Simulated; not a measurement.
# Interface layers in Zr/WSe2/Zr, part 4 of 6

Aim: how does a layer inserted at one face change the conductance of Zr/WSe2/Zr? Both electrodes are Zr hcp(0001); the barrier is WSe2 3R layers (two layers in the relaxed core). In the first transport cell, after relaxation, the nearest pair of electrode and barrier is Zr–Se at 2.79 Å, along the normal, at the lower face and Zr–Se at 2.79 Å, along the normal, at the upper one. Added layers are forced onto the same net, whatever their own spacing. All share a net of side 3.3 Å, which strains the lower electrode by +2.2 % and the barrier by +0.0 %, against typed lattice constants near PBE's. The first steps treat the bulk electrodes alone.

PBE+D3(BJ) DFT, plane waves, PAW files (the session's first sound run).

So far, transmission at the Fermi level (a spin, zone mean): step 4 (transmission over a wide range of energy, inserted clean, atomic planes in the …) 0.00836; step 5 (conductance, inserted clean, atomic planes in the barrier 6) 0.0109. Also channels of the lower lead: step 4 0.694; step 5 0.631.

**6. Relaxation, 15 atoms, inserted 1 monolayer of Cu at the left face**

This step: PBE+D3(BJ) DFT, plane waves, PAW files.

System of this step: Zr/1 monolayer of Cu/WSe2/Zr. The cell holds 15 atoms: 8 Zr, 1 Cu, 4 Se and 2 W. Cell: a = 3.300 Å, b = 3.300 Å, c = 49.405 Å, α = 90.0°, β = 90.0°, γ = 120.0°. Vacuum lies along c.

The new interface needs a relaxation of its own, since bond lengths at the faces set the dipole and the overlap. A short slab in vacuum serves: only the barrier and the layers next to it are taken over, and later cells can add or drop layers in the barrier's middle. The dipole correction removes the field that unlike faces would set up across the vacuum. Dispersion is added because the sheets are held by van der Waals forces.

The input, input.yaml:

```yaml
crystal:
  lattice:
    - [3.3, 0.0, 0.0]
    - [-1.65, 2.8578838325, 0.0]
    - [0.0, 0.0, 49.4054173788]
  atoms:
    - { symbol: Zr, position: [0.33333333, 0.66666667, 0.1619255625] }
    - { symbol: Zr, position: [0.0, 0.0, 0.2134540176] }
    - { symbol: Zr, position: [0.33333333, 0.66666667, 0.2649824727] }
    - { symbol: Zr, position: [0.0, 0.0, 0.3165109277] }
    - { symbol: Cu, position: [0.33333333, 0.66666667, 0.3665197837] }
    - { symbol: Se, position: [0.33333333, 0.66666667, 0.4252178001] }
    - { symbol: W, position: [0.0, 0.0, 0.4592221682] }
    - { symbol: Se, position: [0.33333333, 0.66666667, 0.4932265363] }
    - { symbol: Se, position: [0.0, 0.0, 0.5567823196] }
    - { symbol: W, position: [0.66666667, 0.33333333, 0.5907866877] }
    - { symbol: Se, position: [0.0, 0.0, 0.6247910559] }
    - { symbol: Zr, position: [0.0, 0.0, 0.6834890723] }
    - { symbol: Zr, position: [0.33333333, 0.66666667, 0.7350175273] }
    - { symbol: Zr, position: [0.0, 0.0, 0.7865459824] }
    - { symbol: Zr, position: [0.33333333, 0.66666667, 0.8380744375] }
kpoints:
  mp_grid: { grid: [8, 8, 1] }
scf:
  occupations: { method: fermi_dirac, width: 0.1 }
  max_iter: 150
hamiltonian:
  xc: pbe
  dispersion: d3bj
efield:
  axis: 3
  dipole_correction: true
relax:
  f_tol: 0.04
  max_steps: 60
output:
  forces: true
```

Command:

```
> dft run input.yaml --threads 4 --pin off --max-ram 12288MiB --backend cpu --events-out ev --progress --plain --runs-dir out
```

Numbers of over 12 decimals in the logs are rounded to 6 here.

The log of the run:

```text
[...]
Crystal: 15 atoms, lattice volume = 465.943 Å³
Basis set: ecut = 420 eV, 9261 PW (Γ), exchange–correlation on 48×48×720 points (8 copies of the dense FFT grid, shifted against one another)
Bands: 125, of which v1, the nominal top of the filled ones, is band 104 counted from 1 (103 counted from 0)
Symmetry: 6 space group operations
[...]
k-points: 10 of 64 (time reversal used)
[...]
SCF iter   1: F=—  HF=-82748.542365 eV  |F-HF|=—  |Δ(HF+E_count)|=         —  Δρ=8.48e-3  dr2=6.12e1  ethr=1.77e-3  p=-0.009 e·Å  D=-3.47e-3 V/Å  ΔV_dip=0.17 eV  dr2_dipole=6.16e1  V_vac-E_F(+/−)=3.94/3.77 eV  ⟨swp⟩=6.2  Hψ=4396  notcnv=0
[...]
SCF iter   9: F=-82748.316036 eV  HF=-82748.316041 eV  |F-HF|=5.13e-6  |Δ(HF+E_count)|=   5.22e-6  Δρ=2.24e-5  dr2=5.71e-6  ethr=1.93e-8  p=-0.001 e·Å  D=-2.54e-4 V/Å  ΔV_dip=0.01 eV  dr2_dipole=1.11e-7  V_vac-E_F(+/−)=4.13/4.12 eV  ⟨swp⟩=3.4  Hψ=4166  notcnv=0
[...]
SCF 1 converged in 9 iterations: F = -82748.316036 eV  dr2 = 5.71e-6
[...]
relax step   1: F+E_penalty+E_count = -82748.31603618 eV  Δ(F+E_penalty+E_count) = +0.000e0 eV  max|allowed force component| = 9.783e-1 eV/Å  Δτ_max = 0.0000 Å  (9 SCF iters, dr2 threshold 4.00e-5 eV, accepted)
[...]
SCF iter   8: F=-82748.713350 eV  HF=-82748.713384 eV  |F-HF|=3.47e-5  |Δ(HF+E_count)|=   1.71e-5  Δρ=5.09e-5  dr2=4.58e-5  ethr=2.89e-8  p=-0.000 e·Å  D=-1.02e-4 V/Å  ΔV_dip=0.01 eV  dr2_dipole=5.99e-7  V_vac-E_F(+/−)=4.07/4.06 eV  ⟨swp⟩=3.4  Hψ=4611  notcnv=0
[...]
SCF 2 converged in 8 iterations: F = -82748.713350 eV  dr2 = 4.58e-5
relax step   2: F+E_penalty+E_count = -82748.71334969 eV  Δ(F+E_penalty+E_count) = -3.973e-1 eV  max|allowed force component| = 4.355e-1 eV/Å  Δτ_max = 0.1934 Å  (8 SCF iters, dr2 threshold 5.98e-5 eV, accepted)
SCF iter   1: F=—  HF=-82749.016256 eV  |F-HF|=—  |Δ(HF+E_count)|=         —  Δρ=9.73e-3  dr2=1.13e1  ethr=3.10e-3  p=-0.000 e·Å  D=-1.01e-4 V/Å  ΔV_dip=0.01 eV  dr2_dipole=2.05e0  V_vac-E_F(+/−)=4.06/4.05 eV  ⟨swp⟩=5.1  Hψ=2872  notcnv=0
[...]
SCF iter   9: F=-82748.865713 eV  HF=-82748.865720 eV  |F-HF|=6.40e-6  |Δ(HF+E_count)|=   1.54e-6  Δρ=2.07e-5  dr2=7.85e-6  ethr=5.73e-9  p=-0.000 e·Å  D=-7.75e-5 V/Å  ΔV_dip=0.00 eV  dr2_dipole=1.51e-6  V_vac-E_F(+/−)=4.09/4.08 eV  ⟨swp⟩=3.3  Hψ=4204  notcnv=0
[...]
SCF 3 converged in 9 iterations: F = -82748.865713 eV  dr2 = 7.85e-6
relax step   3: F+E_penalty+E_count = -82748.86571346 eV  Δ(F+E_penalty+E_count) = -1.524e-1 eV  max|allowed force component| = 2.453e-1 eV/Å  Δτ_max = 0.1948 Å  (9 SCF iters, dr2 threshold 1.19e-5 eV, accepted)
[...]
relax step   4: F+E_penalty+E_count = -82748.95864350 eV  Δ(F+E_penalty+E_count) = -9.293e-2 eV  max|allowed force component| = 2.242e-1 eV/Å  Δτ_max = 0.1909 Å  (9 SCF iters, dr2 threshold 1.19e-5 eV, accepted)
[...]
relax step   5: F+E_penalty+E_count = -82748.98031260 eV  Δ(F+E_penalty+E_count) = -2.167e-2 eV  max|allowed force component| = 5.409e-1 eV/Å  Δτ_max = 0.1930 Å  (9 SCF iters, dr2 threshold 1.59e-5 eV, accepted)
[...]
relax step   6: F+E_penalty+E_count = -82749.04358091 eV  Δ(F+E_penalty+E_count) = -6.327e-2 eV  max|allowed force component| = 6.387e-2 eV/Å  Δτ_max = 0.1742 Å  (8 SCF iters, dr2 threshold 1.00e-4 eV, accepted)
[...]
relax step   7: F+E_penalty+E_count = -82749.05759055 eV  Δ(F+E_penalty+E_count) = -1.401e-2 eV  max|allowed force component| = 1.114e-1 eV/Å  Δτ_max = 0.1951 Å  (12 SCF iters, accepted)
[...]
relax step   8: F+E_penalty+E_count = -82749.05870474 eV  Δ(F+E_penalty+E_count) = -1.114e-3 eV  max|allowed force component| = 1.127e-1 eV/Å  Δτ_max = 0.0533 Å  (10 SCF iters, accepted)
[...]
relax step   9: F+E_penalty+E_count = -82749.06076124 eV  Δ(F+E_penalty+E_count) = -2.056e-3 eV  max|allowed force component| = 5.095e-3 eV/Å  Δτ_max = 0.0258 Å  (6 SCF iters, dr2 threshold 1.27e-5 eV, accepted)
[...]
SCF iter   5: F=-82749.060767 eV  HF=-82749.060767 eV  |F-HF|=4.15e-8  |Δ(HF+E_count)|=   2.48e-7  Δρ=1.67e-6  dr2=6.65e-8  ethr=4.83e-11  p=0.000 e·Å  D=5.09e-5 V/Å  ΔV_dip=-0.00 eV  dr2_dipole=1.32e-10  V_vac-E_F(+/−)=4.09/4.10 eV  ⟨swp⟩=3.6  Hψ=5017  notcnv=0
[...]
SCF 10 converged in 5 iterations: F = -82749.060767 eV  dr2 = 6.65e-8
relax step  10: F+E_penalty+E_count = -82749.06076687 eV  Δ(F+E_penalty+E_count) = -5.624e-6 eV  max|allowed force component| = 4.992e-3 eV/Å  Δτ_max = 0.0000 Å  (5 SCF iters, accepted)
SCF converged after 5 iterations
Free energy (F): -82749.060767 eV
[...]
Internal energy: -82748.677653 eV  (E = F + TS)
E sigma→0 (E₀):  -82748.869210 eV
Entropy (-TS):   -0.383114 eV (-25.541 meV/atom)
Fermi energy:    8.427617 eV
Dipole field:    D = 0.000061 V/Å  (p = 0.000157 e·Å, saw-weighted, corrected)
Work function:   Φ+ = 4.0943 eV   Φ− = 4.0974 eV
[...]
--- Forces (eV/Å), atoms counted from 1 ---
  atom   1  Zr    -0.00000000    -0.00000000     0.00429787
  atom   2  Zr     0.00000000     0.00000000    -0.00323267
  atom   3  Zr     0.00000000    -0.00000000    -0.00140171
  atom   4  Zr     0.00000000     0.00000000    -0.00498924
  atom   5  Cu     0.00000000    -0.00000000     0.00266954
  atom   6  Se    -0.00000000     0.00000000     0.00045718
  atom   7  W      0.00000000    -0.00000000     0.00019129
  atom   8  Se     0.00000000     0.00000000    -0.00095910
  atom   9  Se     0.00000000     0.00000000    -0.00389159
  atom  10  W      0.00000000    -0.00000000     0.00439715
  atom  11  Se    -0.00000000     0.00000000    -0.00485003
  atom  12  Zr     0.00000000     0.00000000     0.00222791
  atom  13  Zr    -0.00000000    -0.00000000     0.00015204
  atom  14  Zr     0.00000000     0.00000000     0.00328965
  atom  15  Zr     0.00000000    -0.00000000     0.00169055
  max |Σ_I F_I| component: 4.88e-5 eV/Å
--- Relaxed structure (10 steps of the walk, 10 accepted, 0 SCFs on fresh bases) ---
  F+E_penalty+E_count = -82749.06076687 eV   max|allowed force component| = 4.992e-3 eV/Å
  atoms:
    - { symbol: Zr, position: [0.333333, 0.666667, 0.181699] }
    - { symbol: Zr, position: [1.5055002391591066e-17, 5.478162752965282e-17, 0.229667] }
    - { symbol: Zr, position: [0.333333, 0.666667, 0.281628] }
    - { symbol: Zr, position: [1.465192060782444e-17, 5.397546396211957e-17, 0.331464] }
    - { symbol: Cu, position: [0.333333, 0.666667, 0.372000] }
    - { symbol: Se, position: [0.333333, 0.666667, 0.421528] }
    - { symbol: W, position: [8.670875932521649e-18, 4.2013374611513984e-17, 0.455478] }
    - { symbol: Se, position: [0.333333, 0.666667, 0.489489] }
    - { symbol: Se, position: [7.780685365442783e-18, 4.0232993477356254e-17, 0.550255] }
    - { symbol: W, position: [0.666667, 0.333333, 0.584069] }
    - { symbol: Se, position: [7.898089759999697e-18, 4.046780226647008e-17, 0.618631] }
    - { symbol: Zr, position: [7.154641641457988e-18, 3.8980906029386664e-17, 0.675005] }
    - { symbol: Zr, position: [0.333333, 0.666667, 0.724407] }
    - { symbol: Zr, position: [6.6962279145842675e-18, 3.806407857563922e-17, 0.776628] }
    - { symbol: Zr, position: [0.333333, 0.666667, 0.824599] }
```

Run time: 2.3 min. Hardware: 4 threads of Arm Neoverse V2, shared host; peak memory 1.6 GiB; 9.1 min of CPU time.

The steps of the relaxation:

```
step  energy less that of the first step (eV)  largest force component (eV/Å)
   1                                   0.0000                          0.9784
   2                                  -0.3973                          0.4355
   3                                  -0.5497                          0.2453
   4                                  -0.6426                          0.2242
   5                                  -0.6643                          0.5409
   6                                  -0.7275                          0.0639
   7                                  -0.7416                          0.1114
   8                                  -0.7427                          0.1127
   9                                  -0.7447                          0.0051
  10                                  -0.7447                          0.0050
```

The run keeps the 6 symmetry operations that it works with, so distortions that break them were not tested.

The atoms that moved most (Å):

```
atom     dx     dy      dz  length
 Zr1  0.000  0.000   0.977   0.977
 Zr3  0.000  0.000   0.822   0.822
 Zr2  0.000  0.000   0.801   0.801
 Zr4  0.000  0.000   0.739   0.739
Zr15  0.000  0.000  -0.666   0.666
Zr13  0.000  0.000  -0.524   0.524
Zr14  0.000  0.000  -0.490   0.490
Zr12  0.000  0.000  -0.419   0.419
```

The relaxed structure:

```cif
data_structure
_symmetry_space_group_name_H-M 'P 1'
_symmetry_Int_Tables_number 1
_cell_length_a 3.3000
_cell_length_b 3.3000
_cell_length_c 49.4054
_cell_angle_alpha 90.000
_cell_angle_beta 90.000
_cell_angle_gamma 120.000
_cell_volume 465.94
loop_
_atom_site_label
_atom_site_type_symbol
_atom_site_fract_x
_atom_site_fract_y
_atom_site_fract_z
_atom_site_occupancy
Zr1 Zr 0.33333 0.66667 0.18170 1
Zr2 Zr 0.00000 0.00000 0.22967 1
Zr3 Zr 0.33333 0.66667 0.28163 1
Zr4 Zr 0.00000 0.00000 0.33146 1
Cu5 Cu 0.33333 0.66667 0.37200 1
Se6 Se 0.33333 0.66667 0.42153 1
W7 W 0.00000 0.00000 0.45548 1
Se8 Se 0.33333 0.66667 0.48949 1
Se9 Se 0.00000 0.00000 0.55026 1
W10 W 0.66667 0.33333 0.58407 1
Se11 Se 0.00000 0.00000 0.61863 1
Zr12 Zr 0.00000 0.00000 0.67500 1
Zr13 Zr 0.33333 0.66667 0.72441 1
Zr14 Zr 0.00000 0.00000 0.77663 1
Zr15 Zr 0.33333 0.66667 0.82460 1
```

This step gave:

```yaml
free_energy: -82749.0608 eV
fermi_energy: 8.428 eV
```

The largest force component on a free atom ends at 0.0050 eV/Å. At one or more of this run's solves the program warned of density in the dipole ramp over its bound, where dipole, forces and levels can be off.

[end of part 4 of 6]

[Logs are printed without paths, hosts, clocks, repeated set-up lines and the standing remarks that a program may print on its own settings, such as how far it seeks lower states.]

[Hosts, paths, dates, database ids (printed as entryN), source tags and the programs' standing remarks are cut or masked in the printed files.]
